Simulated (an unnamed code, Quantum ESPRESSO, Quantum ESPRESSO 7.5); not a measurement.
# Cl-SiSi-Cl chair, 1 layer: capacitance across a vacuum gap

How does the Fermi level of Cl-SiSi-Cl chair, 1 layer move as charge is added against a counter-electrode?

Method: plane-wave DFT, PBE, GBRV ultrasoft pseudopotentials (geometry by the unnamed code with PAW datasets; geometry under PBE), in Quantum ESPRESSO 7.5.

## (1) Set-up

The cell holds 4 atoms: 2 Cl and 2 Si. Cell: a = 3.663 Å, b = 3.663 Å, c = 21.000 Å, α = 90.0°, β = 90.0°, γ = 120.0°. Vacuum lies along c.

This sheet is a model structure: its symmetry is held, and its stability is not tested here.

## (2) Geometry from the unnamed code

A relaxation in the unnamed code fixes the structure of this slab for the runs on it.

input.yaml reads:

```yaml
crystal:
  lattice:
    - [3.663, 0.0, 0.0]
    - [-1.8315, 3.1722510541, 0.0]
    - [0.0, 0.0, 21.0]
  atoms:
    - { symbol: Cl, position: [0.6666666667, 0.3333333333, 0.380952381] }
    - { symbol: Si, position: [0.6666666667, 0.3333333333, 0.4823809524] }
    - { symbol: Si, position: [0.3333333333, 0.6666666667, 0.5176190476] }
    - { symbol: Cl, position: [0.3333333333, 0.6666666667, 0.619047619] }
kpoints:
  mp_grid: { grid: [12, 12, 1] }
hamiltonian:
  xc: pbe
scf:
  occupations: { method: fermi_dirac, width: 0.05 }
  convergence: { dr2_threshold: 1.0e-08 }
efield:
  axis: 3
  dipole_correction: true
  ramp_position: 0.97
  ramp_width: 0.04
relax:
  f_tol: 0.01
  cell: { fix: [c, alpha, beta] }
output:
  write_potential: true
  write_density: true
  volumetric_format: npy
```

Command:

```console
$ dft run input.yaml --threads 4 --pin off --max-ram 8192MiB --backend cpu --events-out ev --progress --plain --runs-dir out
```

Numbers of over 12 decimals in the logs are rounded to 6 here.

The program printed:

```text
Warning: relax.cell: scf.convergence.dr2_threshold = 1e-8 eV is looser than the 4e-10 eV advised for a relaxation that steers and ends on the stress (1e-10 eV for each atom of the cell: 4). What an SCF threshold leaves in a stress goes as its square root, and in the free energy as the threshold itself, and one threshold admits the most on a small cell: [figures from the program's tests cut] Set scf.convergence.dr2_threshold to 4e-10 eV or tighter. The threshold is an SCF's pass mark: one that does not reach it within its budget of iterations ends unconverged, or closes short of it on a stop that the run arms, and scf.convergence.dr2_threshold's page says what that costs each kind of run
Engine: dft, x86_64-unknown-linux-gnu
Pseudopotentials: kind: paw
Pseudopotential: Cl, paw, valence charge 7, recommended cutoff 420 eV (normal), Cl.paw
Pseudopotential: Si, paw, valence charge 4, recommended cutoff 420 eV (normal), Si.paw
Functional definition: PBE
  parameter kappa = 0.804
  parameter beta = 0.066725
  exchange = pbe_x(kappa = kappa, mu = beta*pi^2/3)
  correlation = pbe_c(beta = beta)
Crystal: 4 atoms, lattice volume = 244.019 Å³
Basis set: ecut = 420 eV, 4727 PW (Γ), exchange–correlation on 50×50×288 points (8 copies of the dense FFT grid, shifted against one another)
Bands: 15, of which v1, the nominal top of the filled ones, is band 11 counted from 1 (10 counted from 0)
Symmetry: 6 space group operations
k-points: 19 of 144 (time reversal used)
Non-local potential: Cl, projectors of the file, l = 0: 2, l = 1: 2, l = 2: 2
Non-local potential: Si, projectors of the file, l = 0: 2, l = 1: 2, l = 2: 2
PAW form: soft (Blöchl's): semilocal exchange-correlation on the pseudo side does not see the compensation charge
PAW one-centre angular grid: Cl, 110 points (default); XC on 64 Gauss nodes
PAW one-centre angular grid: Si, 110 points (default); XC on 64 Gauss nodes
Initial density: superposition of atomic densities (neutral atoms: chi_scale 0, normalization atom), corrected by the library's trained network
Initial wavefunctions: pseudopotential atomic-orbital guess
Functional: x = pbe(κ = 0.804, μ = 0.219515), c = pbe(β = 0.066725)
SCF iter   1: F=—  HF=-3432.861716 eV  |F-HF|=—  |Δ(HF+E_count)|=         —  Δρ=1.44e-3  dr2=7.06e-3  ethr=1.77e-3  p=-0.000 e·Å  D=-9.13e-5 V/Å  ΔV_dip=0.00 eV  dr2_dipole=4.53e-8  V_vac-E_F(+/−)=5.39/5.39 eV  ⟨swp⟩=9.8  Hψ=2379  notcnv=0
efield: sawtooth ramp at fractional position 0.9700 (set: `efield.ramp_position`, or a place that a band, a saddle search or an elastic batch's reference lends), width 0.0400; the density the first Hamiltonian is built on has a dipole p = -0.000 e·Å; the dipole correction subtracts the counter field D = -9.13e-5 V/Å, which shifts the + side's vacuum level by +0.00 eV against the − side's; the planar-averaged density in the ramp window peaks in size at 5.2e-6 e/Å³
preconditioner: auto → none  [insulator: Δε(μ)=0.991 eV  Ē_g=10.052 eV  σ=0.050 eV  W_gap=1.00  n_scr=12 (ndim 8)  ℏωp=11.1 eV  f_vac=0.601  D(μ)=0.00/eV (n_scr^D=0)  ε∞_Penn≈2.2]
SCF iter   2: F=—  HF=-3432.860356 eV  |F-HF|=—  |Δ(HF+E_count)|=   1.36e-3  Δρ=6.25e-4  dr2=1.21e-3  ethr=3.21e-5  p=0.000 e·Å  D=3.83e-5 V/Å  ΔV_dip=-0.00 eV  dr2_dipole=1.10e-7  V_vac-E_F(+/−)=5.26/5.26 eV  ⟨swp⟩=2.5  Hψ=678  notcnv=0
SCF iter   3: F=—  HF=-3432.860582 eV  |F-HF|=—  |Δ(HF+E_count)|=   2.27e-4  Δρ=3.45e-4  dr2=8.09e-4  ethr=5.50e-6  p=-0.000 e·Å  D=-1.69e-4 V/Å  ΔV_dip=0.00 eV  dr2_dipole=7.86e-7  V_vac-E_F(+/−)=5.30/5.30 eV  ⟨swp⟩=2.1  Hψ=444  notcnv=0
SCF iter   4: F=—  HF=-3432.860517 eV  |F-HF|=—  |Δ(HF+E_count)|=   6.53e-5  Δρ=1.31e-4  dr2=5.25e-5  ethr=3.68e-6  p=0.000 e·Å  D=1.69e-4 V/Å  ΔV_dip=-0.00 eV  dr2_dipole=9.64e-7  V_vac-E_F(+/−)=5.26/5.26 eV  ⟨swp⟩=2.1  Hψ=409  notcnv=0
SCF iter   5: F=—  HF=-3432.860542 eV  |F-HF|=—  |Δ(HF+E_count)|=   2.49e-5  Δρ=5.06e-5  dr2=1.93e-5  ethr=2.39e-7  p=-0.001 e·Å  D=-4.39e-4 V/Å  ΔV_dip=0.01 eV  dr2_dipole=6.07e-6  V_vac-E_F(+/−)=5.27/5.26 eV  ⟨swp⟩=2.0  Hψ=446  notcnv=0
SCF iter   6: F=—  HF=-3432.860545 eV  |F-HF|=—  |Δ(HF+E_count)|=   2.96e-6  Δρ=3.28e-5  dr2=1.05e-5  ethr=8.75e-8  p=0.000 e·Å  D=3.30e-4 V/Å  ΔV_dip=-0.01 eV  dr2_dipole=3.42e-6  V_vac-E_F(+/−)=5.26/5.27 eV  ⟨swp⟩=1.9  Hψ=365  notcnv=0
SCF iter   7: F=—  HF=-3432.860548 eV  |F-HF|=—  |Δ(HF+E_count)|=   2.80e-6  Δρ=1.59e-5  dr2=2.17e-6  ethr=4.78e-8  p=0.000 e·Å  D=1.47e-4 V/Å  ΔV_dip=-0.00 eV  dr2_dipole=6.82e-7  V_vac-E_F(+/−)=5.26/5.27 eV  ⟨swp⟩=1.1  Hψ=287  notcnv=0
SCF iter   8: F=—  HF=-3432.860607 eV  |F-HF|=—  |Δ(HF+E_count)|=   5.92e-5  Δρ=4.04e-6  dr2=1.17e-7  ethr=9.88e-9  p=0.000 e·Å  D=2.20e-5 V/Å  ΔV_dip=-0.00 eV  dr2_dipole=2.58e-8  V_vac-E_F(+/−)=5.26/5.27 eV  ⟨swp⟩=2.4  Hψ=460  notcnv=0
SCF iter   9: F=-3432.860607 eV  HF=-3432.860607 eV  |F-HF|=1.31e-10  |Δ(HF+E_count)|=   2.77e-8  Δρ=7.81e-7  dr2=2.55e-9  ethr=4.55e-11  p=0.000 e·Å  D=1.74e-6 V/Å  ΔV_dip=-0.00 eV  dr2_dipole=3.08e-10  V_vac-E_F(+/−)=5.26/5.26 eV  ⟨swp⟩=7.5  Hψ=2079  notcnv=0
SCF 1 converged in 9 iterations: F = -3432.860607 eV  dr2 = 2.55e-9
  greatest PAW one-centre occupation: 0.910 electrons in one spin orbital (limit 2), on the Cl atom at site 0 (counted from 0), in its partial waves of l = 0
relax step   1: F+E_penalty+E_count = -3432.86060692 eV  Δ(F+E_penalty+E_count) = +0.000e0 eV  max|allowed force component| = 1.640e0 eV/Å  Δτ_max = 0.0000 Å  P = +1.990 GPa  Ω = 244.019 Å³  fix = [c, alpha, beta]  reactions: c -1.991 GPa  (9 SCF iters, accepted)
Crystal: 4 atoms, lattice volume = 268.375 Å³
Basis set: ecut = 420 eV, 5195 PW (Γ), exchange–correlation on 50×50×288 points (8 copies of the dense FFT grid, shifted against one another)
Initial density: handed on by an earlier stage of this run
Initial wavefunctions: those handed on with the density
iter 1 solved again at ethr=2.47e-4 eV; its pass at ethr=3.10e-3 eV (dr2=5.43e-2 eV) is discarded
SCF iter   1: F=—  HF=-3433.260795 eV  |F-HF|=—  |Δ(HF+E_count)|=         —  Δρ=4.38e-3  dr2=5.56e-2  ethr=2.47e-4  p=0.000 e·Å  D=1.39e-6 V/Å  ΔV_dip=-0.00 eV  dr2_dipole=3.32e-10  V_vac-E_F(+/−)=5.00/5.00 eV  ⟨swp⟩=1.6  Hψ=2574  notcnv=0
[...]
SCF 3 converged in 9 iterations: F = -3433.307368 eV  dr2 = 1.56e-9
relax step   3: F+E_penalty+E_count = -3433.30736777 eV  Δ(F+E_penalty+E_count) = -6.409e-2 eV  max|allowed force component| = 1.283e-1 eV/Å  Δτ_max = 0.0397 Å  P = +0.001 GPa  Ω = 278.388 Å³  energy of the carried Pulay correction = -8.854e-4 eV  fix = [c, alpha, beta]  reactions: c -0.407 GPa  (9 SCF iters, accepted)
[...]
relax step   4: F+E_penalty+E_count = -3433.31394980 eV  Δ(F+E_penalty+E_count) = -6.582e-3 eV  max|allowed force component| = 5.218e-2 eV/Å  Δτ_max = 0.0238 Å  P = +0.055 GPa  Ω = 282.482 Å³  energy of the carried Pulay correction = -9.831e-4 eV  fix = [c, alpha, beta]  reactions: c +0.123 GPa  (8 SCF iters, accepted)
[...]
relax step   5: F+E_penalty+E_count = -3433.31410790 eV  Δ(F+E_penalty+E_count) = -1.581e-4 eV  max|allowed force component| = 1.408e-2 eV/Å  Δτ_max = 0.0026 Å  P = +0.014 GPa  Ω = 282.631 Å³  energy of the carried Pulay correction = -9.867e-4 eV  fix = [c, alpha, beta]  reactions: c +0.026 GPa  (7 SCF iters, accepted)
[...]
relax step   6: F+E_penalty+E_count = -3433.31412101 eV  Δ(F+E_penalty+E_count) = -1.311e-5 eV  max|allowed force component| = 9.652e-5 eV/Å  Δτ_max = 0.0005 Å  P = -0.002 GPa  Ω = 282.777 Å³  energy of the carried Pulay correction = -9.901e-4 eV  fix = [c, alpha, beta]  reactions: c -0.008 GPa  (6 SCF iters, accepted)
Basis set: ecut = 420 eV, 5591 PW (Γ), exchange–correlation on 54×54×288 points (8 copies of the dense FFT grid, shifted against one another)
Initial wavefunctions: pseudopotential atomic-orbital guess (no wavefunctions were taken with the density)
iter 1 solved again at ethr=1.04e-6 eV; its pass at ethr=3.10e-3 eV (dr2=2.29e-4 eV) is discarded
SCF iter   1: F=—  HF=-3433.317401 eV  |F-HF|=—  |Δ(HF+E_count)|=         —  Δρ=9.45e-5  dr2=2.64e-6  ethr=1.04e-6  p=-0.000 e·Å  D=-6.47e-6 V/Å  ΔV_dip=0.00 eV  dr2_dipole=1.44e-9  V_vac-E_F(+/−)=5.20/5.20 eV  ⟨swp⟩=3.2  Hψ=3081  notcnv=0
efield: sawtooth ramp at fractional position 0.9700 (set: `efield.ramp_position`, or a place that a band, a saddle search or an elastic batch's reference lends), width 0.0400; the density the first Hamiltonian is built on has a dipole p = -0.000 e·Å; the dipole correction subtracts the counter field D = -6.47e-6 V/Å, which shifts the + side's vacuum level by +0.00 eV against the − side's; the planar-averaged density in the ramp window peaks in size at 4.7e-7 e/Å³
preconditioner: auto → none  [insulator: Δε(μ)=1.275 eV  Ē_g=10.037 eV  σ=0.050 eV  W_gap=1.00  n_scr=10 (ndim 8)  ℏωp=10.4 eV  f_vac=0.612  D(μ)=0.00/eV (n_scr^D=0)  ε∞_Penn≈2.1]
SCF iter   2: F=—  HF=-3433.317534 eV  |F-HF|=—  |Δ(HF+E_count)|=   1.33e-4  Δρ=4.79e-5  dr2=7.75e-7  ethr=1.20e-8  p=0.000 e·Å  D=1.50e-5 V/Å  ΔV_dip=-0.00 eV  dr2_dipole=5.52e-9  V_vac-E_F(+/−)=5.20/5.20 eV  ⟨swp⟩=2.2  Hψ=500  notcnv=0
SCF iter   3: F=—  HF=-3433.317597 eV  |F-HF|=—  |Δ(HF+E_count)|=   6.30e-5  Δρ=1.43e-5  dr2=1.85e-6  ethr=3.52e-9  p=-0.000 e·Å  D=-7.88e-5 V/Å  ΔV_dip=0.00 eV  dr2_dipole=1.74e-7  V_vac-E_F(+/−)=5.20/5.20 eV  ⟨swp⟩=2.6  Hψ=577  notcnv=0  recentre
SCF iter   4: F=—  HF=-3433.317599 eV  |F-HF|=—  |Δ(HF+E_count)|=   2.54e-6  Δρ=2.88e-6  dr2=8.56e-8  ethr=3.52e-9  p=0.000 e·Å  D=3.06e-5 V/Å  ΔV_dip=-0.00 eV  dr2_dipole=2.46e-8  V_vac-E_F(+/−)=5.20/5.20 eV  ⟨swp⟩=2.2  Hψ=425  notcnv=0
SCF iter   5: F=-3433.317599 eV  HF=-3433.317599 eV  |F-HF|=1.12e-8  |Δ(HF+E_count)|=   5.62e-8  Δρ=1.59e-6  dr2=3.29e-9  ethr=4.55e-11  p=-0.000 e·Å  D=-1.90e-6 V/Å  ΔV_dip=0.00 eV  dr2_dipole=1.96e-10  V_vac-E_F(+/−)=5.20/5.20 eV  ⟨swp⟩=9.5  Hψ=2336  notcnv=0
SCF 7 converged in 5 iterations: F = -3433.317599 eV  dr2 = 3.29e-9
relax step   7: F+E_penalty+E_count = -3433.31759930 eV  Δ(F+E_penalty+E_count) = -3.478e-3 eV  max|allowed force component| = 1.156e-3 eV/Å  Δτ_max = 0.0000 Å  P = +0.016 GPa  Ω = 282.777 Å³  fix = [c, alpha, beta]  reactions: c -0.001 GPa  stress off target by 2.43e-2 GPa on what of the cell is left free  SCF on the basis re-selected at this cell (its energy is not comparable with the rows above)  (5 SCF iters)
basis re-selected at this cell: Δ(F+E_penalty+E_count) = -3.478e-3 eV, ΔP = +0.018 GPa vs the last step (what re-selecting the basis moved, of the pressure what is left beyond the Pulay correction that the steps carried, after the strain that the cell walked since its last selection, with what the two solves' SCF thresholds leave and, on support functions, any second-order correction that the steps lacked; it is no measure of the basis error at this ecutwfc). The dense FFT grid was sized anew with the basis: this SCF ran on 27×27×144 points, the steps before it on 25×25×144, so part of this shift can come from that change (see relax.cell in the input reference). [rest of the remark cut]
SCF converged after 5 iterations
Free energy (F): -3433.317599 eV
Harris-Foulkes:  -3433.317599 eV  (|F-HF|=1.12e-8)
Internal energy: -3433.317599 eV  (E = F + TS)
E sigma→0 (E₀):  -3433.317599 eV
Entropy (-TS):   -0.000000 eV (-0.000 meV/atom)
Fermi energy:    -2.008866 eV
Dipole field:    D = 0.000014 V/Å  (p = 0.000022 e·Å, saw-weighted, corrected)
Work function:   Φ+ = 5.2021 eV   Φ− = 5.2024 eV
Levels:          The Fermi level and band energies are counted from a zero that moves with the ramp; work functions are not
--- Per-component energies (eV) ---
  E_band       = -192.569843
  E_kinetic    = 402.123103
  E_local      = -5690.496240  (includes V_loc(G=0)·N_el)
  E_nonlocal   = 108.056621
  E_hartree    = 2661.056801
  E_xc         = -323.577634
  E_vxc        = -336.037458  (∫ρ·V_xc dr)
  E_paw        = -2343.766553  (= ΣΔE_a)
  E_vpaw       = 1.670289  (= ΣTr[D̂ρ^β])
  E_aug_tail   = 0.000191  (compensation charges beyond the density's cutoff)
  E_efield     = 0.000000  (sawtooth field / dipole correction)
  E_vefield    = -0.000064  (∫n·V_field dr)
  E_ewald      = 1753.286112
  E_smearing   = -0.000000  (= −TS)
  E_closure    = -0.000000  (closes the sum)
  Σ components = -3433.317599   (vs F -3433.317599, Δ=0.00e0)
--- Forces (eV/Å), atoms counted from 1 ---
  atom   1  Cl    -0.00000000     0.00000000     0.00038716
  atom   2  Si    -0.00000000     0.00000000     0.00112038
  atom   3  Si     0.00000000     0.00000000    -0.00115865
  atom   4  Cl    -0.00000000    -0.00000000    -0.00036051
  max |Σ_I F_I| component: 1.16e-5 eV/Å
--- Stress (GPa, compression-positive) ---
        0.024316       0.000000      -0.000000
        0.000000       0.024316       0.000000
       -0.000000       0.000000      -0.001480
  P = ⅓ Tr σ = 0.0157 GPa (0.157 kbar)
--- Band table (eV; the first three rows and the last of 19) ---
  k-point 0: bands = [... 7 lower, -5.0662, -5.0662, -2.6716, -2.6716, -1.3970, 0.4922, 0.8301, 0.8301]
  k-point 1: bands = [... 7 lower, -5.1358, -5.0809, -3.1540, -2.7734, -1.0773, 0.5734, 0.9772, 1.0931]
  k-point 2: bands = [... 7 lower, -5.3135, -5.1239, -3.9119, -2.9996, -0.7227, 0.3416, 1.7792, 1.8725]
  k-point 18: bands = [... 7 lower, -5.9309, -5.3461, -5.3461, -4.5819, 1.3379, 1.3379, 2.3432, 3.5198]
--- Relaxed structure (6 steps of the walk, 6 accepted, 1 SCFs on fresh bases) ---
  F+E_penalty+E_count = -3433.31759930 eV   max|allowed force component| = 1.156e-3 eV/Å   (the final SCF, on the basis selected at the relaxed cell)
  cell:  # Å, volume = 282.7770 Å³
    - [3.943184, 0.0, 0]
    - [-1.971592, 3.414898, 0]
    - [0, 0, 21.0]
  atoms:
    - { symbol: Cl, position: [0.666667, 0.333333, 0.383728] }
    - { symbol: Si, position: [0.666667, 0.333333, 0.482786] }
    - { symbol: Si, position: [0.333333, 0.666667, 0.517214] }
    - { symbol: Cl, position: [0.333333, 0.666667, 0.616272] }
```

The job ended after 7 s (4 threads of Intel Xeon Platinum 8559C (Emerald Rapids), shared host; peak memory 0.58 GiB).

Relaxation path:

```
step  energy less that of the first step (eV)  largest force component (eV/Å)  pressure (GPa)  volume (Å³)
   1                                   0.0000                          1.6404            1.99       244.02
   2                                  -0.3827                          0.7120            0.94       268.38
   3                                  -0.4468                          0.1283            0.00       278.39
   4                                  -0.4533                          0.0522            0.05       282.48
   5                                  -0.4535                          0.0141            0.01       282.63
   6                                  -0.4535                          0.0001            0.00       282.78
  7*                                  -0.4570                          0.0012            0.02       282.78
```

Relaxation steps marked * repeat the geometry before them on a plane-wave basis chosen anew for their cell, so energy and pressure can jump there.

Forces are held to the 6 operations that the run works with; a distortion that breaks them can't arise in this run.

| cell as run | before | after | change |
| --- | --- | --- | --- |
| a (Å) | 3.663 | 3.943 | +7.6 % |
| b (Å) | 3.663 | 3.943 | +7.6 % |

The atoms that moved most (Å, along periodic axes as changes of fractional coordinates times the final cell, across vacuum about the mean position):

```
atom     dx     dy      dz  length
 Cl4  0.000  0.000  -0.058   0.058
 Cl1  0.000  0.000   0.058   0.058
 Si2  0.000  0.000   0.009   0.009
 Si3  0.000  0.000  -0.009   0.009
```

Final coordinates:

```cif
data_structure
_symmetry_space_group_name_H-M 'P 1'
_symmetry_Int_Tables_number 1
_cell_length_a 3.9432
_cell_length_b 3.9432
_cell_length_c 21.0000
_cell_angle_alpha 90.000
_cell_angle_beta 90.000
_cell_angle_gamma 120.000
_cell_volume 282.78
loop_
_atom_site_label
_atom_site_type_symbol
_atom_site_fract_x
_atom_site_fract_y
_atom_site_fract_z
_atom_site_occupancy
Cl1 Cl 0.66667 0.33333 0.38373 1
Si2 Si 0.66667 0.33333 0.48279 1
Si3 Si 0.33333 0.66667 0.51721 1
Cl4 Cl 0.33333 0.66667 0.61627 1
```

This step gave:

- free energy: -3433.3176 eV
- Fermi energy: -2.009 eV
- gap by band count: 1.275 eV
- symmetry operations: 6
- dipole along the normal: 2.18e-5 e·Å
- vacuum level at the upper face over a Fermi level inside the gap: 5.202 eV
- vacuum level at the lower face over a Fermi level inside the gap: 5.202 eV

(Part 1 of 4 ends here.)

[Logs are printed without paths, hosts, clocks, repeated set-up lines and the standing remarks that a program may print on its own settings, such as how far it seeks lower states.]

[Hosts, paths, dates, database ids (printed as entryN), source tags and the programs' standing remarks are cut or masked in the printed files.]

[Maps of the electrostatic potential energy from the unnamed code leave out the sawtooth potential of an applied field or a dipole correction, so their vacuum need not be flat; planar profiles and work functions include it.]
